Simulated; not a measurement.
# What other settings do to the phonons of (MgO)3(LiF)1 [001] superlattice, started as rocksalt type, part 2 of 2

Which inputs matter for the phonons of (MgO)3(LiF)1 [001] superlattice, started as rocksalt type, and which break the run?

DFT PBE, scalar-relativistic, plane waves, PAW.

So far. Step 2 (Zone-centre response): Before it was imposed, the acoustic sum rule was missed by 0.0037 eV/Å² and the charge sum rule by 0.0075 e. Small misses are needed for a sound result but don't prove that mesh and cutoff are converged. The lowest optical mode is real, 191 cm⁻¹.

The structure was built from a prototype and need not be the compound's stable phase.

## (4) Test: SCF threshold 1e-07 eV

The change under test: SCF threshold 1e-07 eV. Left out, the threshold of a response run is 1e-10 eV or tighter, since second derivatives need a tighter ground state than energies do; the typed value is looser. Against the base run the input also has a 2×2×1 q mesh and no Raman tensors.

The input, input.yaml:

```yaml
crystal:
  lattice:
    - [2.1074746447, 2.1074746447, 0.0]
    - [-2.1074746447, 2.1074746447, 0.0]
    - [0.0, 0.0, 8.4668832781]
  atoms:
    - { symbol: F, position: [0.0, 0.0, 0.75] }
    - { symbol: Li, position: [0.5, 0.5, 0.75] }
    - { symbol: Mg, position: [0.0, 0.0, -0.0006169291] }
    - { symbol: Mg, position: [0.5, 0.5, 0.25] }
    - { symbol: Mg, position: [0.0, 0.0, 0.5006169291] }
    - { symbol: O, position: [0.5, 0.5, -0.0045544847] }
    - { symbol: O, position: [0.0, 0.0, 0.25] }
    - { symbol: O, position: [0.5, 0.5, 0.5045544847] }
kpoints:
  mp_grid: { grid: [8, 8, 4] }
hamiltonian:
  xc: pbe
scf:
  occupations: { method: fixed }
  convergence: { dr2_threshold: 1.0e-07 }
output:
  eigenvalues: true
phonons:
  method: dfpt
  dielectric: true
  rigid_motions: translations
  qmesh: [2, 2, 1]
  temperatures: { t_max: 1000, t_step: 50 }
  qpath:
    path:
      - [[0.0, 0.0, 0.0], [0.0, 0.5, 0.0], [0.5, 0.5, 0.0], [0.0, 0.0, 0.0], [0.0, 0.0, 0.5], [0.0, 0.5, 0.5], [0.5, 0.5, 0.5], [0.0, 0.0, 0.5]]
      - [[0.0, 0.5, 0.0], [0.0, 0.5, 0.5]]
      - [[0.5, 0.5, 0.0], [0.5, 0.5, 0.5]]
    npoints: 10
```

Command:

```console
$ dft run input.yaml --threads 8 --pin off --max-ram 14336MiB --backend cpu --events-out ev --progress --plain --runs-dir out
```

Numbers of over 12 decimals in the logs are rounded to 6 here.

The log of the run:

```text
Warning: phonons: the dynamical matrix that this run interpolates holds no multipole term above the dipole-dipole one, and a site of this crystal is no centre of inversion, so its interpolated transverse optical and acoustic branches and sound speeds can stay off near Gamma, and the density of states and the thermodynamics with them. What a run solves at a wave vector of phonons.qpoints, Gamma apart, where the deck admits one, is free of this, and under fd what a larger phonons.supercell samples
[...]
Crystal: 8 atoms, lattice volume = 75.210 Å³
Basis set: ecut = 420 eV, 1401 PW (Γ), exchange–correlation on 40×40×120 points (8 copies of the dense FFT grid, shifted against one another)
Bands: 37, of which v1, the nominal top of the filled ones, is band 29 counted from 1 (28 counted from 0)
Symmetry: 16 space group operations
k-points: 78 of 256 (irreducible under 2 space group operations, time reversal used)
[...]
SCF iter   1: F=—  HF=-8498.368621 eV  |F-HF|=—  |Δ(HF+E_count)|=         —  Δρ=2.22e-3  dr2=1.90e-2  ethr=1.77e-3  ⟨swp⟩=5.0  Hψ=10505  notcnv=0  defer=429
[...]
SCF iter   7: F=-8498.362080 eV  HF=-8498.362080 eV  |F-HF|=1.13e-8  |Δ(HF+E_count)|=   8.49e-8  Δρ=1.02e-5  dr2=5.21e-8  ethr=1.72e-10  ⟨swp⟩=13.6  Hψ=21369  notcnv=0
SCF 1 converged in 7 iterations: F = -8498.362080 eV  dr2 = 5.21e-8
[...]
Bands: 30, of which v1, the nominal top of the filled ones, is band 29 counted from 1 (28 counted from 0)
k-points: 20 of 256
[...]
Eigensolver: Dense (20 Hₖ)
SCF iter   1: F=—  HF=-8498.304996 eV  |F-HF|=—  |Δ(HF+E_count)|=         —  Δρ=5.01e-4  dr2=4.62e-5  ethr=1.00e-1
[...]
SCF iter   4: F=-8498.305003 eV  HF=-8498.305003 eV  |F-HF|=1.30e-8  |Δ(HF+E_count)|=   6.71e-7  Δρ=7.84e-6  dr2=2.39e-8  ethr=4.08e-9
SCF 1 converged in 4 iterations: F = -8498.305003 eV  dr2 = 2.39e-8
[...]
NSCF: frozen V_eff on 45 k-points
[...]
DFPT response loops at q = (0, -0.5, 0) (fractional): preconditioner auto → Resta (q_TF=auto, 2.613 Å⁻¹)  ε∞=3.5 (no band partly filled); β = 1.00, the filter's whole step (`scf.mixing.beta` (0.50) is not read by the response loops at its default; to damp them type it under 1.00, their step now; it binds the ground state too); Broyden in place of MSR1
[...]
SCF converged after 7 iterations
Free energy (F): -8498.362080 eV
[...]
Internal energy: -8498.362080 eV  (E = F + TS)
E sigma→0 (E₀):  -8498.362080 eV
Fermi energy:    6.639338 eV
[...]
--- Band table (eV; the first three rows and the last of 78) ---
  k-point 0: bands = [... 25 lower, 6.2597, 6.3216, 6.6393, 6.6393, 11.4010, 14.2246, 14.8524, 16.3704, ... 4 higher]
  k-point 1: bands = [... 25 lower, 6.2829, 6.2829, 6.6239, 6.6239, 11.6794, 13.4495, 15.5427, 16.4296, ... 4 higher]
  k-point 2: bands = [... 25 lower, 6.3079, 6.3079, 6.6069, 6.6069, 12.2131, 12.6926, 16.0217, 16.5026, ... 4 higher]
  k-point 77: bands = [... 25 lower, 4.9423, 5.1675, 5.5469, 5.8730, 16.2905, 16.2905, 17.1972, 17.2104, ... 4 higher]
[...]
ASR residual: 8.437e-3 → 0.000e0 eV/Å²; symmetrization residual: 3.656e-7 eV/Å²
[...]
ε∞ (high-frequency dielectric tensor):
        2.964092    -0.000000     0.000000
       -0.000000     2.964092     0.000000
        0.000000     0.000000     2.871827
  ε⁰ (static dielectric tensor: ions relaxed, cell fixed):
       11.402894    -0.000000    -0.000000
       -0.000000    11.402894     0.000000
       -0.000000     0.000000    11.393516
  ε⁰ − ε∞ (ionic part):
        8.438801    -0.000000    -0.000000
       -0.000000     8.438801     0.000000
       -0.000000     0.000000     8.521688
[...]
Born effective charges Z* (e; rows j = field, columns β = displacement):
    site 0:
        -1.09910   -0.00000    0.00000
        -0.00000   -1.09910   -0.00000
         0.00000    0.00000   -1.63407
    site 1:
         1.02770   -0.00000    0.00000
        -0.00000    1.02770    0.00000
         0.00000    0.00000    1.29164
    site 2:
         2.01415    0.00000    0.00000
        -0.00000    2.01415    0.00000
         0.00000    0.00000    1.88551
    site 3:
         1.98752   -0.00000   -0.00000
         0.00000    1.98752    0.00000
        -0.00000    0.00000    1.75598
    site 4:
         2.01415   -0.00000    0.00000
         0.00000    2.01415    0.00000
         0.00000    0.00000    1.88551
    site 5:
        -1.97716    0.00000   -0.00000
         0.00000   -1.97716   -0.00000
         0.00000   -0.00000   -1.70894
    site 6:
        -1.99011    0.00000   -0.00000
        -0.00000   -1.99011   -0.00000
        -0.00000    0.00000   -1.76668
    site 7:
        -1.97716   -0.00000   -0.00000
         0.00000   -1.97716   -0.00000
        -0.00000   -0.00000   -1.70894
  Z* charge neutrality: 6.859e-3 e pre-enforcement
  solved inside a basis spanned on kpoints, on 8×8×4 k-points, its susceptibility summed on 12×12×4: ε∞ is read to err by 8.3e-3, Z* by 2.2e-2 e (field_mesh: kpoints solves on kpoints); Z* is corrected for what the basis lacks
  optical modes at Γ without the LO–TO term, one row a degenerate level:
      ω (cm⁻¹)  modes    IR ((D/Å)²/amu)
        190.84      2             0.0000
        195.98      2             5.4550
        241.90      2             5.3592
        275.83      1             0.0000
        282.54      2             0.7209
        286.95      1             4.6376
        329.33      1            26.3294
[...]
optical modes at Γ + LO–TO along q̂ = [1.0000, 0.0000, 0.0000]:
      ω (cm⁻¹)  modes    IR ((D/Å)²/amu)
[...]
optical modes at Γ + LO–TO along q̂ = [0.0000, 1.0000, 0.0000]:
      ω (cm⁻¹)  modes    IR ((D/Å)²/amu)
[...]
optical modes at Γ + LO–TO along q̂ = [0.0000, 0.0000, 1.0000]:
      ω (cm⁻¹)  modes    IR ((D/Å)²/amu)
[...]
241.90      2             5.3592
        275.83      1             0.0000
        282.54      2             0.7209
        293.22      1             0.0255
        389.05      1             0.0014
        395.90      2            55.0148
        407.40      2             0.0000
        429.55      2             0.2791
        484.51      1             0.0000
        564.17      1             0.0000
        572.79      1             2.3274
        651.78      1            29.0340
--- Phonons (arbitrary-q DFPT): 3 irreducible q on the 2×2×1 mesh ---
  q = [0.0000, 0.0000, 0.0000] (star 1, of the zone-centre solve; hermiticity 3.85e-8, symmetrization 1.31e-8): -0.00 0.00 0.00 190.84 190.84 195.98 195.98 241.90 241.90 275.83 282.54 282.54 286.95 329.33 389.15 395.90 395.90 407.40 407.40 429.55 429.55 484.51 564.17 581.43
  q = [0.0000, -0.5000, 0.0000] (star 2, 12 solved perturbations in 1062 linear systems a pass and spin channel, the states on 102 of 256 k-point pairs; hermiticity 4.80e-8, symmetrization 4.58e-9): 185.18 219.29 242.51 242.82 256.06 258.28 259.21 270.11 282.59 308.24 337.58 343.11 353.51 355.09 359.48 367.84 400.35 406.15 465.74 536.29 537.66 549.08 563.43 578.88
[...]
sum rule: each row above includes the acoustic sum rule's correction from the zone centre's row sums; it moved no ω² by more than (11.98 cm⁻¹)²
  mesh force constants: q→R imaginary residual 8.60e-18; ASR residual 8.437e-3 → 0.000e0 eV/Å²; symmetrization residual 7.105e-15 eV/Å²
  interpolated dispersion: 94 rows × 24 modes
  density of states and harmonic sums: on the 22×22×8 q-mesh, interpolated from the force constants of a 2×2×1 supercell (with the dipole–dipole term)
  largest difference from the sums on the solved wave vectors: F 8.95e-2 eV, S 1.55e-4 and C_V 6.34e-5 eV/K
  zero-point energy: 0.530694 eV/cell   skipped modes (ω ≤ 0): 3   left out of the sums: 3.23e-5 of the cell's modes: C_V's classical limit lies that fraction below 3 k_B per atom; for a crystal, a wire or a layer, F and S can be off by more, and a phonons.interpolated_qmesh denser along its periods is the remedy for the sampling
```

It took 97 s on 8 threads of Arm Neoverse V2, shared host; peak memory 1.2 GiB; 12 min of CPU time.

This step gave:

| Property | Result |
| --- | --- |
| sum-rule residual before enforcement | 0.008437 eV/Å² |
| miss of the charge sum rule | 0.006859 e |
| estimated error of the dielectric tensor | 0.008339 |
| estimated error of the Born charges | 0.02168 e |
| lowest mode on the q mesh (acoustic modes at Γ apart) | 185.2 cm⁻¹ |
| highest frequency at a solved wavevector (no LO-TO term at Γ) | 581.4 cm⁻¹ |

Frequencies (cm⁻¹) solved at each irreducible wavevector; negative means imaginary. Frequencies by wavevector, by row:

```tsv
q in reciprocal lattice units	star	mode 1	mode 2	mode 3	mode 4	mode 22	mode 23	mode 24
0 0 0	1	0	0	0	190.8	484.5	564.2	581.4
0 -0.5 0	2	185.2	219.3	242.5	242.8	549.1	563.4	578.9
-0.5 -0.5 0	1	232.7	232.7	255	283.1	493.1	529.3	529.3
```

Without the LO-TO term. Patterns of degenerate modes are one choice out of their space. The modes at Γ (shares of kinetic energy by element, %):

```tsv
mode	frequency (cm⁻¹)	symmetry	F %	Li %	Mg %	O %
1	0.0	acoustic	13	5	50	33
2	0.0	acoustic	13	5	50	33
3	0.0	acoustic	13	5	50	33
4	190.8	Eg	0	0	71	29
5	190.8	Eg	0	0	71	29
6	196.0	Eu	81	1	14	5
7	196.0	Eu	81	1	14	5
8	241.9	Eu	3	49	37	11
9	241.9	Eu	3	49	37	11
10	275.8	A1g	0	0	63	37
11	282.5	Eu	3	45	43	8
12	282.5	Eu	3	45	43	8
13	286.9	A2u	51	5	38	6
14	329.3	A2u	1	39	18	43
15	389.1	A2u	9	13	72	6
16	395.9	Eu	1	0	36	63
17	395.9	Eu	1	0	36	63
18	407.4	Eg	0	0	29	71
19	407.4	Eg	0	0	29	71
20	429.6	Eu	0	0	21	79
21	429.6	Eu	0	0	21	79
22	484.5	A2u	17	18	6	59
23	564.2	A1g	0	0	37	63
24	581.4	A2u	9	20	18	53
```

With SCF threshold 1e-07 eV the modes at Γ move by less than 0.1 cm⁻¹.

## (5) What came out

```json
{
 "highest optical mode at the zone centre (no LO-TO term), base": "581 cm⁻¹",
 "lowest optical zone-centre mode, base": "191 cm⁻¹",
 "highest optical mode at the zone centre (no LO-TO term), SCF threshold 1e-07 eV": "581 cm⁻¹",
 "lowest optical zone-centre mode, SCF threshold 1e-07 eV": "191 cm⁻¹"
}
```

What this shows: With finite displacements in a 3×3×3 supercell the run was refused at the start: a supercell that doesn't divide the k mesh. With SCF threshold 1e-07 eV the modes at Γ move by less than 0.1 cm⁻¹. The starting cell was built on a prototype and not taken from a measurement, so the phase need not exist. These are harmonic frequencies at zero temperature: anharmonic shifts, linewidths and thermal expansion are left out.

[Logs are printed without paths, hosts, clocks, repeated set-up lines and the standing remarks that a program may print on its own settings, such as how far it seeks lower states.]

[Hosts, paths, dates, database ids (printed as entryN), source tags and the programs' standing remarks are cut or masked in the printed files.]
